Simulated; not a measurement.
# Electron–phonon scattering in Re-Rh-Rh-Re stack of (111) layers, part 2 of 4

Aim: how strongly do electrons couple to phonons in Re-Rh-Rh-Re stack of (111) layers, and what resistivity does that give?

DFT LDA, scalar-relativistic, plane waves, PAW; PAW set soft_1.

So far: The starting structure; Rough relaxation; Relaxing cell and atoms.

### Step 4. Relaxing tightly for phonons

Residual forces and stress shift phonon frequencies, so the cell is relaxed again, with tight thresholds and the mesh and smearing of this input.

input.yaml reads:

```yaml
crystal:
  lattice:
    - [2.6463659738, -2.8431e-06, 0.0]
    - [-1.3231805247, 2.2918215825, 0.0]
    - [0.0, 0.0, 36.9635839278]
  atoms:
    - { symbol: Re, position: [0.0, 0.0, 0.1497539041] }
    - { symbol: Rh, position: [0.3333333333, 0.6666666667, 0.2067479492] }
    - { symbol: Rh, position: [0.6666666667, 0.3333333333, 0.2689037093] }
    - { symbol: Re, position: [0.0, 0.0, 0.3258977544] }
  periodic: [true, true, false]
kpoints:
  mp_grid: { grid: [12, 12, 1] }
hamiltonian:
  xc: lda
  pseudopotentials: { kind: paw, paw: { folder: soft_1 }, xc_functional: pbe }
scf:
  occupations: { method: methfessel_paxton, width: 0.2 }
output:
  forces: true
  stress: true
  eigenvalues: true
relax:
  adjacent_minimum: "off"
  f_tol: 0.001
  max_steps: 60
  cell: { stress_2d_tol: 0.002 }
```

On the command line:

```bash
dft run input.yaml --threads 4 --pin off --max-ram 12288MiB --backend cpu --events-out ev --progress --plain --runs-dir out
```

Numbers of over 12 decimals in the logs are rounded to 6 here.

Output:

```text
[the first part of the log is left out]
  E_aug_tail   = 0.000110  (compensation charges beyond the density's cutoff)
  E_ewald      = 189189.563204
  E_core_change = 1.883304  (= ΣΔE_core)
  E_smearing   = 0.003212  (= −TS)
  E_closure    = 0.000000  (closes the sum)
  Σ components = -33772.157687   (vs F -33772.157687, Δ=0.00e0)
--- Forces (eV/Å), atoms counted from 1 ---
  atom   1  Re    -0.00000000    -0.00000000    -0.00002104
  atom   2  Rh     0.00000000     0.00000000    -0.00009223
[...]
0.000000      -0.000000      -0.000000
  P = ½ c Tr σ = -0.0005 N/m
--- Band table (eV; the first three rows and the last of 19) ---
[...]
--- Relaxed structure (4 steps of the walk, 4 accepted, 1 SCFs on fresh bases) ---
[...]
cell:  # Å, volume = 224.2157 Å³
    - [2.646553, -2.84330301173859e-6, 0]
    - [-1.323274, 2.291984, 0]
    - [0, 0, 36.9635839278]
  atoms:
    - { symbol: Re, position: [0, 0, 0.149771] }
    - { symbol: Rh, position: [0.333333, 0.666667, 0.206726] }
    - { symbol: Rh, position: [0.666667, 0.333333, 0.268926] }
    - { symbol: Re, position: [0, 0, 0.325880] }
```

Run time: 29 s. Hardware: 4 threads of Arm Neoverse N1, shared host; peak memory 0.63 GiB.

Little changed from the start: no atom moved by 0.005 Å and no cell edge by 0.1 %.

### Step 5. Lattice stability: q 2×2×1, k 8×8×1

Couplings are defined for a stable lattice alone, so phonons come first.

input.yaml reads:

```yaml
crystal:
  lattice:
    - [2.6465532315, -2.8433e-06, 0.0]
    - [-1.3232741534, 2.2919837526, 0.0]
    - [0.0, 0.0, 36.9635839278]
  atoms:
    - { symbol: Re, position: [0.0, 0.0, 0.1497712831] }
    - { symbol: Rh, position: [0.3333333333, 0.6666666667, 0.2067256143] }
    - { symbol: Rh, position: [0.6666666667, 0.3333333333, 0.2689260442] }
    - { symbol: Re, position: [0.0, 0.0, 0.3258803754] }
  periodic: [true, true, false]
kpoints:
  mp_grid: { grid: [8, 8, 1] }
hamiltonian:
  xc: lda
  pseudopotentials: { kind: paw, paw: { folder: soft_1 }, xc_functional: pbe }
scf:
  occupations: { method: methfessel_paxton, width: 0.2 }
output:
  eigenvalues: true
phonons:
  method: dfpt
  qmesh: [2, 2, 1]
  temperatures: { t_max: 1000, t_step: 50 }
  qpath:
    path:
      - [0.0, 0.0, 0.0]
      - [0.5, 0.0, 0.0]
      - [0.33333333, 0.33333333, 0.0]
      - [0.0, 0.0, 0.0]
    npoints: 10
```

Output:

```text
Warning: crystal.symmetry: narrowed to the stabiliser of the run's FFT grids — unitary ops 12 → 6. A phonons.method: dfpt run fills in the rows of the dynamical matrix that it does not solve by its symmetry operations, which is exact only for operations that map its FFT grids onto themselves: filled in by any other, the frequencies could depend on the order in which like atoms are typed, or, by more than the grids' own error, on where the crystal sits among the grids' points. Excluded: 6 operations. The run can therefore solve more perturbations, solve them on more k-points, or both, and cost more. [rest of the remark cut]
[...]
Crystal: 4 atoms, lattice volume = 224.216 Å³
Basis set: ecut = 420 eV, 4473 PW (Γ), exchange–correlation on 36×36×500 points (8 copies of the dense FFT grid, shifted against one another)
Bands: 39, of which v1, the nominal top of the filled ones, is band 32 counted from 1 (31 counted from 0)
Symmetry: 12 space group operations
k-points: 10 of 64 (irreducible under 6 space group operations, time reversal used)
[...]
SCF iter   1: F=—  HF=-33775.397456 eV  |F-HF|=—  |Δ(HF+E_count)|=         —  Δρ=7.44e-2  dr2=3.25e1  ethr=3.10e-3  ⟨swp⟩=15.3  Hψ=2974  notcnv=0
[...]
SCF iter  14: F=-33772.205888 eV  HF=-33772.205888 eV  |F-HF|=1.89e-10  |Δ(HF+E_count)|=  1.89e-10  S|Δr|=    0.00e0  Δρ=2.29e-8  dr2=1.42e-12  ethr=1.00e-12  ⟨swp⟩=22.5  Hψ=3400  notcnv=0
SCF 1 converged in 14 iterations: F = -33772.205888 eV  dr2 = 1.42e-12
[...]
phonons: the bands overlap, so this run is a metal and interpolates without the dipole-dipole term. If the crystal is really an insulator or semiconductor, its LO-TO splitting is missing
NSCF: frozen V_eff on 10 k-points
WARN: eigensolver did not converge (k=7): 1 band(s) unlocked after 2 eigensolves, warm-restarted (20 sweeps on the last) at ethr=2.44e-12 eV (storage-precision floor; scheduled 1.00e-12 eV) (lowest unlocked band 38, counted from 0; max residual 2.21e-4 eV among the unlocked bands, 2.21e-4 eV over every band; other slots of this pass that fall short are told together in one closing line; warning suppressed until the next SCF loop or pass starts)
WARN: eigensolver did not converge in 3 slots of this pass, the one above among them; of largest residual over every band (k=9): 1 band(s) unlocked (lowest unlocked band 38, counted from 0; max residual 3.25e-1 eV among the unlocked bands, 3.25e-1 eV over every band); of lowest unlocked band (k=7): band 38
[...]
DFPT response loops at q = (0, 0, 0) (fractional): preconditioner auto → none (partly filled bands, converged f_vac=0.709); β = 0.50; Broyden in place of MSR1
[...]
SCF converged after 14 iterations
Stability not checked: this state was not tested for a lower state beside it, because cold or Methfessel-Paxton smearing, or corrected tetrahedra, fill the levels in a way that the test cannot read (fill_not_monotonic; see scf.lower_state_search)
Free energy (F): -33772.205888 eV
[...]
Internal energy: -33772.209603 eV  (E = F + TS)
E sigma→0 (E₀):  -33772.206817 eV
Entropy (-TS):   0.003715 eV (0.929 meV/atom)
Fermi energy:    -5.819331 eV
[...]
--- Band table (eV; the first three rows and the last of 10) ---
  k-point 0: bands = [... 28 lower, -7.9200, -7.6518, -7.6518, -6.3147, -6.3147, -6.2886, -6.0390, -6.0390, ... 3 higher]
  k-point 1: bands = [... 28 lower, -7.7718, -7.5748, -7.2789, -6.8655, -6.6689, -6.4274, -6.0682, -5.7935, ... 3 higher]
  k-point 2: bands = [... 28 lower, -7.6997, -7.5788, -7.3466, -6.7534, -6.7308, -5.9847, -4.5599, -4.5032, ... 3 higher]
  k-point 9: bands = [... 28 lower, -7.2486, -7.0190, -5.8860, -5.7823, -4.8782, -4.8689, -4.2257, -4.0324, ... 3 higher]
--- Phonons (Γ-DFPT): 8 representative perturbations + reference (Σ response iterations 54) ---
  ASR residual: 3.668e-5 → 0.000e0 eV/Å²; symmetrization residual: 6.217e-5 eV/Å²
  The last average, over the group as it would stand without the narrowing to the FFT grids, took up to 9.048e-6 eV/Å² of the zone centre's force constants
  ASR residual per site (eV/Å²): 1.81e-6 1.82e-5 3.67e-5 1.12e-5
  Γ frequencies (cm⁻¹): 0.00 0.00 0.00 45.30 45.30 95.46 116.84 116.84 125.06 125.06 198.57 235.25
--- Phonons (arbitrary-q DFPT): 2 irreducible q on the 2×2×1 mesh ---
  q = [0.0000, 0.0000, 0.0000] (star 1, of the zone-centre solve; hermiticity 5.18e-6, symmetrization 2.21e-6, taken by the last average 6.43e-7): -0.00 0.00 0.00 45.30 45.30 95.46 116.84 116.84 125.06 125.06 198.57 235.25
  q = [0.0000, -0.5000, 0.0000] (star 3, 12 solved perturbations in 356 linear systems a pass and spin channel, the states on 34 of 64 k-point pairs; hermiticity 2.73e-6, symmetrization 1.23e-6, taken by the last average 3.39e-7): 93.53 96.67 134.73 137.00 177.08 183.82 193.85 197.22 200.43 203.40 248.52 255.29
  sum rule: each row above includes the acoustic sum rule's correction from the zone centre's row sums; it moved no ω² by more than (0.31 cm⁻¹)²
  mesh force constants: q→R imaginary residual 1.12e-17; ASR residual 3.668e-5 → 0.000e0 eV/Å²; symmetrization residual 5.329e-15 eV/Å²
  interpolated dispersion: 31 rows × 12 modes
  density of states and harmonic sums: on the 28×28×1 q-mesh, interpolated from the force constants of a 2×2×1 supercell (no non-analytic term)
  largest difference from the sums on the solved wave vectors: F 1.09e-1 eV, S 1.73e-4 and C_V 6.43e-5 eV/K
  zero-point energy: 0.120532 eV/cell   skipped modes (ω ≤ 0): 3   left out of the sums: 3.19e-4 of the cell's modes: C_V's classical limit lies that fraction below 3 k_B per atom; for a crystal, a wire or a layer, F and S can be off by more, and a phonons.interpolated_qmesh denser along its periods is the remedy for the sampling
```

Elapsed: 5.9 min, on 4 threads; peak memory 1.2 GiB; 23 min of CPU time.

The column dr2 measures how far the density is from self-consistency, as an energy; F and HF (Harris–Foulkes) agree once it is small.

Numbers from this step:

| Item | Value |
| --- | --- |
| zero-point energy | 0.1205 eV/cell |
| share of imaginary modes in the plain interpolation between solved wavevectors | 0 |
| highest frequency, solved or plainly interpolated | 255.3 cm⁻¹ |

Solved on the 2×2×1 mesh alone; all other wavevectors are interpolated. The phonon branches at the labelled points (cm⁻¹):

| point | branch 1 | branch 2 | branch 3 | branch 4 | branch 9 | branch 10 | branch 11 | branch 12 |
| --- | --- | --- | --- | --- | --- | --- | --- | --- |
| Γ | 0 | 0 | 0 | 45 | 125 | 125 | 199 | 235 |
| halfway | 74 | 78 | 101 | 114 | 187 | 193 | 202 | 223 |
| M | 94 | 97 | 135 | 137 | 200 | 203 | 248 | 255 |
| halfway | 122 | 124 | 138 | 139 | 199 | 203 | 243 | 249 |
| K | 139 | 144 | 163 | 163 | 226 | 228 | 228 | 235 |
| halfway | 89 | 93 | 115 | 120 | 188 | 205 | 210 | 220 |
| Γ | 0 | 0 | 0 | 45 | 125 | 125 | 199 | 235 |

Among the solved wavevectors the lowest mode, translations apart, is 45.3 cm⁻¹, so these are real on this k mesh.

### Step 6. Electron–phonon run: q 2×2×1, k 8×8×1, scattering 12×12×1

A first run on coarse meshes.

input.yaml: that of step 5 with these lines changed.

```diff
@@ -31 +31,6 @@
     npoints: 10
+  electrical_resistivity:
+    mesh: [12, 12, 1]
+    temperatures: [20.0, 50.0, 77.0, 100.0, 150.0, 200.0, 300.0, 400.0, 600.0, 800.0]
+  superconductivity: { mesh: [12, 12, 1], eliashberg_equations: false }
+  electron_occupations: "off"
```

Output:

```text
[...]
Crystal: 4 atoms, lattice volume = 224.216 Å³
Basis set: ecut = 420 eV, 4473 PW (Γ), exchange–correlation on 36×36×500 points (8 copies of the dense FFT grid, shifted against one another)
Bands: 39, of which v1, the nominal top of the filled ones, is band 32 counted from 1 (31 counted from 0)
Symmetry: 12 space group operations
k-points: 10 of 64 (irreducible under 6 space group operations, time reversal used)
[...]
SCF iter   1: F=—  HF=-33775.397456 eV  |F-HF|=—  |Δ(HF+E_count)|=         —  Δρ=7.44e-2  dr2=3.25e1  ethr=3.10e-3  ⟨swp⟩=15.3  Hψ=2974  notcnv=0
[...]
SCF iter  14: F=-33772.205888 eV  HF=-33772.205888 eV  |F-HF|=1.89e-10  |Δ(HF+E_count)|=  1.89e-10  S|Δr|=    0.00e0  Δρ=2.29e-8  dr2=1.42e-12  ethr=1.00e-12  ⟨swp⟩=22.5  Hψ=3400  notcnv=0
SCF 1 converged in 14 iterations: F = -33772.205888 eV  dr2 = 1.42e-12
[...]
k-points: 10 of 64
SCF iter   1: F=—  HF=-33775.397456 eV  |F-HF|=—  |Δ(HF+E_count)|=         —  Δρ=7.44e-2  dr2=3.25e1  ethr=3.10e-3  ⟨swp⟩=15.3  Hψ=2974  notcnv=0
[...]
SCF iter  14: F=-33772.205888 eV  HF=-33772.205888 eV  |F-HF|=2.55e-10  |Δ(HF+E_count)|=  1.82e-10  S|Δr|=    0.00e0  Δρ=2.17e-8  dr2=1.20e-12  ethr=1.00e-12  ⟨swp⟩=4.3  Hψ=1201  notcnv=0
SCF 2 converged in 14 iterations: F = -33772.205888 eV  dr2 = 1.20e-12
[...]
SCF converged after 14 iterations
[...]
Free energy (F): -33772.205888 eV
[...]
Internal energy: -33772.209603 eV  (E = F + TS)
E sigma→0 (E₀):  -33772.206817 eV
Entropy (-TS):   0.003715 eV (0.929 meV/atom)
Fermi energy:    -5.819331 eV
[...]
--- Band table (eV; the first three rows and the last of 10) ---
  k-point 0: bands = [... 28 lower, -7.9200, -7.6518, -7.6518, -6.3147, -6.3147, -6.2886, -6.0390, -6.0390, ... 3 higher]
  k-point 1: bands = [... 28 lower, -7.7718, -7.5748, -7.2789, -6.8655, -6.6689, -6.4274, -6.0682, -5.7935, ... 3 higher]
  k-point 2: bands = [... 28 lower, -7.6997, -7.5788, -7.3466, -6.7534, -6.7308, -5.9847, -4.5599, -4.5032, ... 3 higher]
  k-point 9: bands = [... 28 lower, -7.2486, -7.0190, -5.8860, -5.7823, -4.8782, -4.8689, -4.2257, -4.0324, ... 3 higher]
[...]
ASR residual: 4.249e-5 → 0.000e0 eV/Å²; symmetrization residual: 7.198e-7 eV/Å²
[...]
ASR residual per site (eV/Å²): 2.29e-5 4.21e-5 4.25e-5 2.21e-5
[...]
--- Phonons (arbitrary-q DFPT): 2 irreducible q on the 2×2×1 mesh ---
[...]
interpolated dispersion: 31 rows × 12 modes
[...]
--- Electrical resistivity: potentials and phonons of a 2×2×1 supercell ---
  scattering by harmonic phonons alone, with no dipole-dipole term; scattering by other electrons, impurities, surfaces and spin disorder is left out, and so is spin–orbit coupling
  the resistivity is that of a variational response, whose dependence on the energy is improved iteratively
  tensors lie in the sheet's plane, the Hall coefficient along its normal; that, the resistivity and the plasma energy are of the whole cell, vacuum included; the cell is 36.964 Å high
  at the Fermi level of each mesh (of a tensor half of its trace):
           mesh   spin    states/(eV spin)  plasma energy (eV)         λ      λ_tr    ħω_log (meV)
        12×12×1                     2.0171              4.4657    0.5418    0.5416          18.610
          6×6×1                     4.2579              7.1915    2.8341    3.6729          17.775
          3×3×1                     1.4909              4.3164    0.4385    0.4963          18.469
  resistivity on the deck's mesh, µΩ·cm:
     T (K)       trace/2  mesh converged            xx            yy            zz    lowest order   relaxation time
     20.00     1.7434e-2              no     1.7434e-2     1.7434e-2      0.0000e0       3.4835e-2         2.2575e-2
     50.00     9.2433e-1              no     9.2433e-1     9.2433e-1      0.0000e0        1.3813e0         9.8760e-1
     77.00      3.3381e0              no      3.3381e0      3.3381e0      0.0000e0        4.1779e0          3.4234e0
    100.00      6.0787e0              no      6.0787e0      6.0787e0      0.0000e0        6.9981e0          6.1102e0
    150.00      1.2379e1              no      1.2379e1      1.2379e1      0.0000e0        1.3263e1          1.2215e1
    200.00      1.8417e1              no      1.8417e1      1.8417e1      0.0000e0        1.9344e1          1.8066e1
    300.00      2.9851e1              no      2.9851e1      2.9851e1      0.0000e0        3.1115e1          2.9170e1
    400.00      4.0988e1              no      4.0988e1      4.0988e1      0.0000e0        4.2770e1          3.9996e1
    600.00      6.3333e1              no      6.3333e1      6.3333e1      0.0000e0        6.6450e1          6.1709e1
    800.00      8.6082e1              no      8.6082e1      8.6082e1      0.0000e0        9.0723e1          8.3815e1
  sheet resistance at 20 K: 0.04716 Ω
  mean free path at 20 K (of a tensor half of its trace): 10560 nm by what each carries, 7957 by the Fermi surface alone
  sheet resistance at 50 K: 2.501 Ω
[...]
sheet resistance at 77 K: 9.031 Ω
[...]
Hall coefficient in a weak field at 77 K (along the normal): 2.960e-10 m³/C (as a tensor it moves by 13.1 % between the two finest meshes); by each state's relaxation time: 2.476e-10 m³/C; by a constant relaxation time: 2.548e-10 m³/C
  sheet resistance at 100 K: 16.45 Ω
[...]
sheet resistance at 150 K: 33.49 Ω
[...]
sheet resistance at 200 K: 49.82 Ω
[...]
sheet resistance at 300 K: 80.76 Ω
[...]
sheet resistance at 400 K: 110.9 Ω
[...]
sheet resistance at 600 K: 171.3 Ω
[...]
sheet resistance at 800 K: 232.9 Ω
[...]
the resistivity times a path that all electrons share, by the Fermi surface of the deck's mesh alone (half of the trace): 1.387e-15 Ω·m²
  not converged in the mesh (λ; λ_tr; the resistivity at 20 K by 35.66 %; the resistivity at 50 K by 17.78 %; the resistivity at 77 K by 12.44 %; the resistivity at 100 K by 10.00 %; the resistivity at 150 K by 8.31 %; the resistivity at 200 K by 8.09 %; the resistivity at 300 K by 8.66 %; the resistivity at 400 K by 9.33 %; the resistivity at 600 K by 10.58 %; the resistivity at 800 K by 11.59 %): between neighbouri [...]
  vibrations of 4 cells: unjudged by the run; compare a larger repeat
  the changes of the potential over all sites missed a rigid shift's by 0.35 % (the site terms' by 0.01 %)
  between the force constants' wavevectors the phonons are obtained by Fourier interpolation alone: phonons.electron_occupations is off
--- Superconductivity: potentials and phonons of a 2×2×1 supercell ---
  pairing by harmonic phonons, in the closed forms alone; spin fluctuations are left out, and so is spin–orbit coupling
           mesh         λ    ħω_log (meV)  μ* declared at (meV)
        12×12×1    0.5418          18.610               20.611
          6×6×1    2.8341          17.775               18.817
          3×3×1    0.4385          18.469               20.968
  λ by the species' shares of the modes' patterns: Re 0.2946, Rh 0.2472
  transition temperature on the deck's mesh (K), isotropic and anisotropic, restricted to the Fermi surface (FSR) and over the full bandwidth (FBW), and the last with the density of states resolved in a narrower window:
        μ*   McMillan   Allen–Dynes      iso. FSR      iso. FBW    aniso. FSR    aniso. FBW  narrow window
      0.08      4.509         4.626             -             -             -             -              -
      0.10      3.542         3.626             -             -             -             -              -
      0.12      2.690         2.749             -             -             -             -              -
      0.13      2.310         2.358             -             -             -             -              -
      0.14      1.960         2.000             -             -             -             -              -
      0.16      1.357         1.382             -             -             -             -              -
      0.20      0.524         0.533             -             -             -             -              -
  not judged without the Eliashberg equations: between neighbouring meshes, the two finest first, λ moves by 423.08 % and 84.53 %
  vibrations of 4 cells: unjudged by the run; compare a larger repeat
[...]
```

Run time: 7 min. Hardware: 4 threads; peak memory 2.1 GiB.

Numbers from this step:

- cell height: 36.96 Å
- sheet resistance 300K: 80.76 Ω/square, mean in the plane
- resistivity at 300 K: 29.85 μΩ cm, mean of the axes, of the whole cell with its vacuum
- coupling constant λ: 0.5418
- density of states at the Fermi level: 2.017 states/eV a spin and cell
- log mean phonon energy ħω_log: 18.61 meV
- transport coupling constant λ_tr: 0.5416, 0.5416, 0 (xx, yy, zz)
- Drude plasma energy: 4.466, 4.466, 0 eV (xx, yy, zz), of the whole cell with its vacuum
- second-moment phonon energy ħω₂: 20.61 meV

Of the whole cell with its vacuum, so only the sheet resistance is a property of the layer; the means are those of the plane. Resistivity, by row:

| T (K) | ρ_xx (μΩ cm) | ρ_yy | ρ_zz | ρ by Ziman's lowest order, mean | ρ by relaxation times, mean | within 2 % of the coarser mesh |
| --- | --- | --- | --- | --- | --- | --- |
| 20 | 0.01743 | 0.01743 | - | 0.03484 | 0.02257 | no |
| 50 | 0.9243 | 0.9243 | - | 1.381 | 0.9876 | no |
| 77 | 3.338 | 3.338 | - | 4.178 | 3.423 | no |
| 100 | 6.079 | 6.079 | - | 6.998 | 6.11 | no |
| 150 | 12.38 | 12.38 | - | 13.26 | 12.22 | no |
| 200 | 18.42 | 18.42 | - | 19.34 | 18.07 | no |
| 300 | 29.85 | 29.85 | - | 31.12 | 29.17 | no |
| 400 | 40.99 | 40.99 | - | 42.77 | 40 | no |
| 600 | 63.33 | 63.33 | - | 66.45 | 61.71 | no |
| 800 | 86.08 | 86.08 | - | 90.72 | 83.81 | no |

Some states were left unconverged by the eigensolver. By its own test the run is not converged in the mesh. λ = 0.542 and 80.8 Ω per square at 300 K. The run's own test puts 9 % between its two finest meshes on the component of the resistivity at 300 K that moves most, so it is not converged. By the run's own test λ moves by 423 % between its two finest scattering meshes.

(Part 2 of 4 ends here.)

[Logs are printed without paths, hosts, clocks, repeated set-up lines and the standing remarks that a program may print on its own settings, such as how far it seeks lower states.]

[Hosts, paths, dates, database ids (printed as entryN), source tags and the programs' standing remarks are cut or masked in the printed files.]
